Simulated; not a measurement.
Computed results, one entry a study.

```
! title: H-SiSi-F chair monolayer in a perpendicular field
! method: plane-wave DFT, PBE-D3(BJ), built-in PAW (and 1 further level or step)
! program: unnamed code
! settings of one run: cutoff 420 eV, 18×18×1 k-mesh, smearing width 0.02585 eV, 1 layers, stack H-SiSi-F chair monolayer, PAW set soft 2
! cost: 4 runs, 3.9 min in all on 2 threads of Intel Xeon at 2.50GHz (Skylake/Cascade Lake), shared host (the runs of this entry)
! notes: The program’s warnings: xc potential rough in thin density. Semilocal functionals give gaps that are too small, and excitons are not included.
! gap without field: 1.65 eV
! ionisation energy, upper face: 4.85 eV
! electron affinity, upper face: 3.20 eV
! step between the vacuum levels: -1.93 eV
! equivalent conductor thickness, atoms held: 3.50 Å
CELL_PARAMETERS angstrom
3.89718 0.00000 0.00000
-1.94859 3.37506 0.00000
0.00000 0.00000 21.83695
ATOMIC_POSITIONS crystal
F 0.66667 0.33333 0.41215
Si 0.66667 0.33333 0.48639
Si 0.33333 0.66667 0.51902
H 0.33333 0.66667 0.58785
```

[Logs are printed without paths, hosts, clocks, repeated set-up lines and the standing remarks that a program may print on its own settings, such as how far it seeks lower states.]

[Hosts, paths, dates, database ids (printed as entryN), source tags and the programs' standing remarks are cut or masked in the printed files.]

[Maps of the electrostatic potential energy from the program leave out the sawtooth potential of an applied field or a dipole correction, so their vacuum need not be flat; planar profiles and work functions include it.]
